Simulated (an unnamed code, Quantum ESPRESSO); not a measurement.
# vacuum gap of 4.0 Å between two Al(100) faces: ballistic transmission, part 2 of 4

Aim: the zero-bias transmission with pwcond for this junction: vacuum gap of 4.0 Å between two Al(100) faces.

Quantum ESPRESSO 7.5; plane-wave DFT, PBE, GBRV ultrasoft pseudopotentials; cross-check by the unnamed code with PAW datasets.

So far. Step 2 (Ground state): The run needed 19 iterations to bring the estimated error under 1e-07 Ry; the largest force on any atom, held or free, is 0.24 eV/Å.

## Step 3: The open system

Level of this step: transmission by pwcond, lead and junction from one cell; plane-wave DFT, PBE, GBRV ultrasoft pseudopotentials (Quantum ESPRESSO).

prefixt takes both regions from one run: the lead from 0 to bdl, the scattering region from bdl to bds (units of alat). ikind = 1 puts the same lead on both sides. The program's T_tot counts both spins in a run without spin; the tables below give T per spin.

The input, cond.in:

```
&inputcond
  outdir = './out'
  prefixt = 'scf'
  tran_file = 'cond.dat'
  bdl = 2.8284271247
  bds = 9.1783860409
  ikind = 1
  ewind = 4.0
  epsproj = 1e-05
  nz1 = 7
  energy0 = 0.4
  denergy = -0.4
/
28
  0.00000000 0.00000000 0.00694444
  0.00000000 0.08333333 0.02777778
  0.00000000 0.16666667 0.02777778
  0.00000000 0.25000000 0.02777778
  0.00000000 0.33333333 0.02777778
  0.00000000 0.41666667 0.02777778
  0.00000000 0.50000000 0.01388889
  0.08333333 0.08333333 0.02777778
  0.08333333 0.16666667 0.05555556
  0.08333333 0.25000000 0.05555556
  0.08333333 0.33333333 0.05555556
  0.08333333 0.41666667 0.05555556
  0.08333333 0.50000000 0.02777778
  0.16666667 0.16666667 0.02777778
  0.16666667 0.25000000 0.05555556
  0.16666667 0.33333333 0.05555556
  0.16666667 0.41666667 0.05555556
  0.16666667 0.50000000 0.02777778
  0.25000000 0.25000000 0.02777778
  0.25000000 0.33333333 0.05555556
  0.25000000 0.41666667 0.05555556
  0.25000000 0.50000000 0.02777778
  0.33333333 0.33333333 0.02777778
  0.33333333 0.41666667 0.05555556
  0.33333333 0.50000000 0.02777778
  0.41666667 0.41666667 0.02777778
  0.41666667 0.50000000 0.02777778
  0.50000000 0.50000000 0.00694444
3
```

Command:

```console
$ OMP_NUM_THREADS=1 mpirun -n 2 pwcond.x -in cond.in > cond.out
```

What it wrote:

```text
[banner, memory and clock lines left out]
Program PWCOND v.7.5 starts

          URL

     ./out/scf.save/

     IMPORTANT: XC functional enforced from input :
     Exchange-correlation= PBE
                           (   1   4   3   4   0   0   0)
     Any further DFT definition will be discarded
     Please, verify this is what you really want

     Reading collected, re-writing distributed wavefunctions

===== INPUT FILE containing all the regions =====

     GEOMETRY:

     lattice parameter (alat)  =       5.3984  a.u.
     the volume                =    1443.9828 (a.u.)^3
     the cross section         =      29.1427 (a.u.)^2
     l of the unit cell        =       9.1784 (alat)
     number of atoms/cell      =           12
     number of atomic types    =            1

     crystal axes: (cart. coord. in units of alat)
               a(1) = (  1.0000  0.0000  0.0000 )
               a(2) = (  0.0000  1.0000  0.0000 )
               a(3) = (  0.0000  0.0000  9.1784 )

   Cartesian axes

     site n.     atom                  positions (alat units)
          1        Al     tau(  1)=(  0.0000  0.0000  9.1784  )
          2        Al     tau(  2)=(  0.5000  0.5000  0.7071  )
          3        Al     tau(  3)=(  0.0000  0.0000  1.4142  )
          4        Al     tau(  4)=(  0.5000  0.5000  2.1213  )
          5        Al     tau(  5)=(  0.0000  0.0000  2.8284  )
          6        Al     tau(  6)=(  0.5000  0.5000  3.5355  )
          7        Al     tau(  7)=(  0.0000  0.0000  4.9357  )
          8        Al     tau(  8)=(  0.5000  0.5000  5.6429  )
          9        Al     tau(  9)=(  0.0000  0.0000  6.3500  )
         10        Al     tau( 10)=(  0.5000  0.5000  7.0571  )
         11        Al     tau( 11)=(  0.0000  0.0000  7.7642  )
         12        Al     tau( 12)=(  0.5000  0.5000  8.4713  )

     nr1s                      =           24
     nr2s                      =           24
     nr3s                      =          200
     nr1sx                     =           24
     nr2sx                     =           24
     nr3sx                     =          200
     nr1                       =           25
     nr2                       =           25
     nr3                       =          225
     nr1x                      =           25
     nr2x                      =           25
     nr3x                      =          225

 _______________________________
  Radii of nonlocal spheres:

     type       ibeta     ang. mom.          radius (alat units)
       Al         1         0                    0.3554
       Al         2         1                    0.3554
       Al         3         2                    0.3554
----- General information -----

--- T calc. with identical leads (ikind=1) ---

     nrx                       =           24
     nry                       =           24
     nz1                       =            7

     energy0               =         4.0E-01
     denergy               =        -4.0E-01
     nenergy               =          3
     ecut2d                =         4.0E+01
     ewind                 =         4.0E+00
     epsproj               =         1.0E-05

     number of k_|| points=   28
                       cryst. coord.
        k(    1) = (   0.0000000   0.0000000), wk =   0.0069444
        k(    2) = (   0.0000000   0.0833333), wk =   0.0277778
        k(    3) = (   0.0000000   0.1666667), wk =   0.0277778
        k(    4) = (   0.0000000   0.2500000), wk =   0.0277778
        k(    5) = (   0.0000000   0.3333333), wk =   0.0277778
        k(    6) = (   0.0000000   0.4166667), wk =   0.0277778
        k(    7) = (   0.0000000   0.5000000), wk =   0.0138889
        k(    8) = (   0.0833333   0.0833333), wk =   0.0277778
        k(    9) = (   0.0833333   0.1666667), wk =   0.0555556
        k(   10) = (   0.0833333   0.2500000), wk =   0.0555556
        k(   11) = (   0.0833333   0.3333333), wk =   0.0555556
        k(   12) = (   0.0833333   0.4166667), wk =   0.0555556
        k(   13) = (   0.0833333   0.5000000), wk =   0.0277778
        k(   14) = (   0.1666667   0.1666667), wk =   0.0277778
        k(   15) = (   0.1666667   0.2500000), wk =   0.0555556
        k(   16) = (   0.1666667   0.3333333), wk =   0.0555556
        k(   17) = (   0.1666667   0.4166667), wk =   0.0555556
        k(   18) = (   0.1666667   0.5000000), wk =   0.0277778
        k(   19) = (   0.2500000   0.2500000), wk =   0.0277778
        k(   20) = (   0.2500000   0.3333333), wk =   0.0555556
        k(   21) = (   0.2500000   0.4166667), wk =   0.0555556
        k(   22) = (   0.2500000   0.5000000), wk =   0.0277778
        k(   23) = (   0.3333333   0.3333333), wk =   0.0277778
        k(   24) = (   0.3333333   0.4166667), wk =   0.0555556
        k(   25) = (   0.3333333   0.5000000), wk =   0.0277778
        k(   26) = (   0.4166667   0.4166667), wk =   0.0277778
        k(   27) = (   0.4166667   0.5000000), wk =   0.0277778
        k(   28) = (   0.5000000   0.5000000), wk =   0.0069444
----- Information about left/right lead -----

     nocros                   =            9
     noins                    =           27
     norb                     =           45
     norbf                    =           81
     nrz                      =           62

      iorb      type   ibeta   ang. mom.   m       position (alat)
        1        1       1        0        1   taunew(   1)=(  0.0000  0.0000  0.0000)
        2        1       2        1        1   taunew(   2)=(  0.0000  0.0000  0.0000)
        3        1       2        1        2   taunew(   3)=(  0.0000  0.0000  0.0000)
        4        1       2        1        3   taunew(   4)=(  0.0000  0.0000  0.0000)
        5        1       3        2        1   taunew(   5)=(  0.0000  0.0000  0.0000)
        6        1       3        2        2   taunew(   6)=(  0.0000  0.0000  0.0000)
        7        1       3        2        3   taunew(   7)=(  0.0000  0.0000  0.0000)
        8        1       3        2        4   taunew(   8)=(  0.0000  0.0000  0.0000)
        9        1       3        2        5   taunew(   9)=(  0.0000  0.0000  0.0000)
       10        1       1        0        1   taunew(  10)=(  0.5000  0.5000  0.7071)
       11        1       2        1        1   taunew(  11)=(  0.5000  0.5000  0.7071)
       12        1       2        1        2   taunew(  12)=(  0.5000  0.5000  0.7071)
       13        1       2        1        3   taunew(  13)=(  0.5000  0.5000  0.7071)
       14        1       3        2        1   taunew(  14)=(  0.5000  0.5000  0.7071)
       15        1       3        2        2   taunew(  15)=(  0.5000  0.5000  0.7071)
[...]
57        1       2        1        2   taunew(  57)=(  0.0000  0.0000  4.9357)
       58        1       2        1        3   taunew(  58)=(  0.0000  0.0000  4.9357)
       59        1       3        2        1   taunew(  59)=(  0.0000  0.0000  4.9357)
       60        1       3        2        2   taunew(  60)=(  0.0000  0.0000  4.9357)
       61        1       3        2        3   taunew(  61)=(  0.0000  0.0000  4.9357)
       62        1       3        2        4   taunew(  62)=(  0.0000  0.0000  4.9357)
       63        1       3        2        5   taunew(  63)=(  0.0000  0.0000  4.9357)
       64        1       1        0        1   taunew(  64)=(  0.5000  0.5000  5.6429)
       65        1       2        1        1   taunew(  65)=(  0.5000  0.5000  5.6429)
       66        1       2        1        2   taunew(  66)=(  0.5000  0.5000  5.6429)
       67        1       2        1        3   taunew(  67)=(  0.5000  0.5000  5.6429)
       68        1       3        2        1   taunew(  68)=(  0.5000  0.5000  5.6429)
       69        1       3        2        2   taunew(  69)=(  0.5000  0.5000  5.6429)
       70        1       3        2        3   taunew(  70)=(  0.5000  0.5000  5.6429)
       71        1       3        2        4   taunew(  71)=(  0.5000  0.5000  5.6429)
       72        1       3        2        5   taunew(  72)=(  0.5000  0.5000  5.6429)
       73        1       1        0        1   taunew(  73)=(  0.0000  0.0000  6.3500)
       74        1       2        1        1   taunew(  74)=(  0.0000  0.0000  6.3500)
       75        1       2        1        2   taunew(  75)=(  0.0000  0.0000  6.3500)
       76        1       2        1        3   taunew(  76)=(  0.0000  0.0000  6.3500)
       77        1       3        2        1   taunew(  77)=(  0.0000  0.0000  6.3500)
       78        1       3        2        2   taunew(  78)=(  0.0000  0.0000  6.3500)
       79        1       3        2        3   taunew(  79)=(  0.0000  0.0000  6.3500)
       80        1       3        2        4   taunew(  80)=(  0.0000  0.0000  6.3500)
       81        1       3        2        5   taunew(  81)=(  0.0000  0.0000  6.3500)
 ngper, shell number =           97          16
 ngper, n2d =           97          54
---  E-Ef =    0.4000000  k =    0.0000000   0.0000000
---  ie =          1  ik =          1
 Nchannels of the left tip =            1
 Right moving states:
   k1(2pi/a)   k2(2pi/a)   E-Ef (eV)
   0.2793783  -0.0000025   0.4000000
 Left moving states:
   k1(2pi/a)   k2(2pi/a)   E-Ef (eV)
  -0.2793783  -0.0000025   0.4000000

 to transmit
 Band j to band i transmissions and reflections:
    j         i     |T_ij|^2    |R_ij|^2

    1 -->     1     0.48619     0.51381
   Total T_j, R_j =    0.48619  0.51381

E-Ef(ev), T(x2 spins) =    0.4000000   0.9723727
---  E-Ef =    0.0000000  k =    0.0000000   0.0000000
---  ie =          2  ik =          1
 Nchannels of the left tip =            1
 Right moving states:
   k1(2pi/a)   k2(2pi/a)   E-Ef (eV)
   0.2362262  -0.0000025   0.0000000
 Left moving states:
   k1(2pi/a)   k2(2pi/a)   E-Ef (eV)
  -0.2362262  -0.0000025   0.0000000

 to transmit
 Band j to band i transmissions and reflections:
    j         i     |T_ij|^2    |R_ij|^2

    1 -->     1     0.41799     0.58201
   Total T_j, R_j =    0.41799  0.58201

E-Ef(ev), T(x2 spins) =    0.0000000   0.8359756
---  E-Ef =   -0.4000000  k =    0.0000000   0.0000000
---  ie =          3  ik =          1
 Nchannels of the left tip =            1
 Right moving states:
   k1(2pi/a)   k2(2pi/a)   E-Ef (eV)
   0.1915258  -0.0000026  -0.4000000
 Left moving states:
   k1(2pi/a)   k2(2pi/a)   E-Ef (eV)
  -0.1915258  -0.0000026  -0.4000000

 to transmit
 Band j to band i transmissions and reflections:
    j         i     |T_ij|^2    |R_ij|^2

    1 -->     1     0.34503     0.65497
   Total T_j, R_j =    0.34503  0.65497

E-Ef(ev), T(x2 spins) =   -0.4000000   0.6900604
 ngper, shell number =           95          53
 ngper, n2d =           95          54
[... further energies and points left out ...]
---  E-Ef =    0.4000000  k =    0.5000000   0.5000000
---  ie =          1  ik =         28
 Nchannels of the left tip =            2
 Right moving states:
   k1(2pi/a)   k2(2pi/a)   E-Ef (eV)
   0.2621005  -0.0000042   0.4000000
   0.2621005  -0.0000042   0.4000000
 Left moving states:
   k1(2pi/a)   k2(2pi/a)   E-Ef (eV)
  -0.2621005  -0.0000042   0.4000000
  -0.2621005  -0.0000042   0.4000000

 to transmit
 Band j to band i transmissions and reflections:
    j         i     |T_ij|^2    |R_ij|^2

    1 -->     1     0.01390     0.03928
    1 -->     2     0.00000     0.94682
   Total T_j, R_j =    0.01390  0.98610

    2 -->     1     0.00000     0.94682
    2 -->     2     0.01390     0.03928
   Total T_j, R_j =    0.01390  0.98610

E-Ef(ev), T(x2 spins) =    0.4000000   0.0555891
---  E-Ef =    0.0000000  k =    0.5000000   0.5000000
---  ie =          2  ik =         28
 Nchannels of the left tip =            4
 Right moving states:
   k1(2pi/a)   k2(2pi/a)   E-Ef (eV)
  -0.1104650   0.0000014   0.0000000
  -0.1173506  -0.0000074   0.0000000
   0.1841313  -0.0000043   0.0000000
   0.1841313  -0.0000043   0.0000000
 Left moving states:
   k1(2pi/a)   k2(2pi/a)   E-Ef (eV)
   0.1104650   0.0000014   0.0000000
   0.1173506  -0.0000074   0.0000000
  -0.1841313  -0.0000043   0.0000000
  -0.1841313  -0.0000043   0.0000000

 to transmit
 Band j to band i transmissions and reflections:
    j         i     |T_ij|^2    |R_ij|^2

    1 -->     1     0.00194     0.99806
    1 -->     2     0.00000     0.00000
    1 -->     3     0.00000     0.00000
    1 -->     4     0.00000     0.00000
   Total T_j, R_j =    0.00194  0.99806

    2 -->     1     0.00000     0.00000
    2 -->     2     0.00191     0.99809
    2 -->     3     0.00000     0.00000
    2 -->     4     0.00000     0.00000
   Total T_j, R_j =    0.00191  0.99809

    3 -->     1     0.00000     0.00000
    3 -->     2     0.00000     0.00000
    3 -->     3     0.01048     0.09415
    3 -->     4     0.00000     0.89537
   Total T_j, R_j =    0.01048  0.98952

    4 -->     1     0.00000     0.00000
    4 -->     2     0.00000     0.00000
    4 -->     3     0.00000     0.89537
    4 -->     4     0.01048     0.09415
   Total T_j, R_j =    0.01048  0.98952

E-Ef(ev), T(x2 spins) =    0.0000000   0.0496062
---  E-Ef =   -0.4000000  k =    0.5000000   0.5000000
---  ie =          3  ik =         28
 Nchannels of the left tip =            4
 Right moving states:
   k1(2pi/a)   k2(2pi/a)   E-Ef (eV)
   0.1006518  -0.0000045  -0.4000000
   0.1006518  -0.0000045  -0.4000000
  -0.2479348   0.0000014  -0.4000000
  -0.2522963  -0.0000072  -0.4000000
 Left moving states:
   k1(2pi/a)   k2(2pi/a)   E-Ef (eV)
  -0.1006518  -0.0000045  -0.4000000
  -0.1006518  -0.0000045  -0.4000000
   0.2479348   0.0000014  -0.4000000
   0.2522963  -0.0000072  -0.4000000

 to transmit
 Band j to band i transmissions and reflections:
    j         i     |T_ij|^2    |R_ij|^2

    1 -->     1     0.00798     0.30738
    1 -->     2     0.00000     0.68464
    1 -->     3     0.00000     0.00000
    1 -->     4     0.00000     0.00000
   Total T_j, R_j =    0.00798  0.99202

    2 -->     1     0.00000     0.68464
    2 -->     2     0.00798     0.30738
    2 -->     3     0.00000     0.00000
    2 -->     4     0.00000     0.00000
   Total T_j, R_j =    0.00798  0.99202

    3 -->     1     0.00000     0.00000
    3 -->     2     0.00000     0.00000
    3 -->     3     0.00295     0.99705
    3 -->     4     0.00000     0.00000
   Total T_j, R_j =    0.00295  0.99705

    4 -->     1     0.00000     0.00000
    4 -->     2     0.00000     0.00000
    4 -->     3     0.00000     0.00000
    4 -->     4     0.00282     0.99718
   Total T_j, R_j =    0.00282  0.99718

E-Ef(ev), T(x2 spins) =   -0.4000000   0.0434813
   T_tot     0.40000      0.39742E+00
   T_tot     0.00000      0.32583E+00
   T_tot    -0.40000      0.30009E+00

Note: The following floating-point exceptions are signalling: IEEE_UNDERFLOW_FLAG
Note: The following floating-point exceptions are signalling: IEEE_UNDERFLOW_FLAG
```

Read from the output:

* lead channels at the Fermi level, one spin: 1.562
* transmission at the Fermi level, one spin: 0.1629
* conductance: 0.1629 G₀

Per spin; mean over the k mesh across the current. Table of open channels, zone mean by energy, zero at the Fermi level:

```tsv
energy (eV)	open channels, zone mean
-0.400	1.53
0.000	1.56
0.400	1.52
```

Per spin; mean over the k mesh across the current. The transmission, zone mean by energy, zero at the Fermi level:

```tsv
energy (eV)	transmission, zone mean
-0.400	0.150
0.000	0.163
0.400	0.199
```

At 0.000 eV; k in fractions of b1, b2. Transmission by k point:

```tsv
k1	k2	weight	t	channels
0	0	0.006944	0.418	1
0	0.08333	0.02778	0.3959	1
0	0.1667	0.02778	0.3352	1
0	0.25	0.02778	0.1552	2
0	0.3333	0.02778	0.0122	1
0	0.4167	0.02778	0.01439	1
0	0.5	0.01389	0.2863	2
0.08333	0.08333	0.02778	0.3734	1
0.08333	0.1667	0.05556	0.3094	1
0.08333	0.25	0.05556	0.1204	2
0.08333	0.3333	0.05556	0.009281	1
0.08333	0.4167	0.05556	0.3317	2
0.08333	0.5	0.02778	0.268	2
0.1667	0.1667	0.02778	0.2281	1
0.1667	0.25	0.05556	0.001386	1
0.1667	0.3333	0.05556	0.174	1
0.1667	0.4167	0.05556	0.3039	2
0.1667	0.5	0.02778	0.2193	2
0.25	0.25	0.02778	0.001366	1
0.25	0.3333	0.05556	0.0109	1
0.25	0.4167	0.05556	0.2089	2
0.25	0.5	0.02778	0.1516	2
0.3333	0.3333	0.02778	0.3203	2
0.3333	0.4167	0.05556	0.00218	1
0.3333	0.5	0.02778	0.08807	2
0.4167	0.4167	0.02778	0.07339	3
0.4167	0.5	0.02778	0.03085	4
0.5	0.5	0.006944	0.0248	4
```

At no point does T exceed the number of channels.

[end of part 2 of 4]

[Logs are printed without paths, hosts, clocks, repeated set-up lines and the standing remarks that a program may print on its own settings, such as how far it seeks lower states.]

[Hosts, paths, dates, database ids (printed as entryN), source tags and the programs' standing remarks are cut or masked in the printed files.]

[Maps of the electrostatic potential energy from the unnamed code leave out the sawtooth potential of an applied field or a dipole correction, so their vacuum need not be flat; planar profiles and work functions include it.]
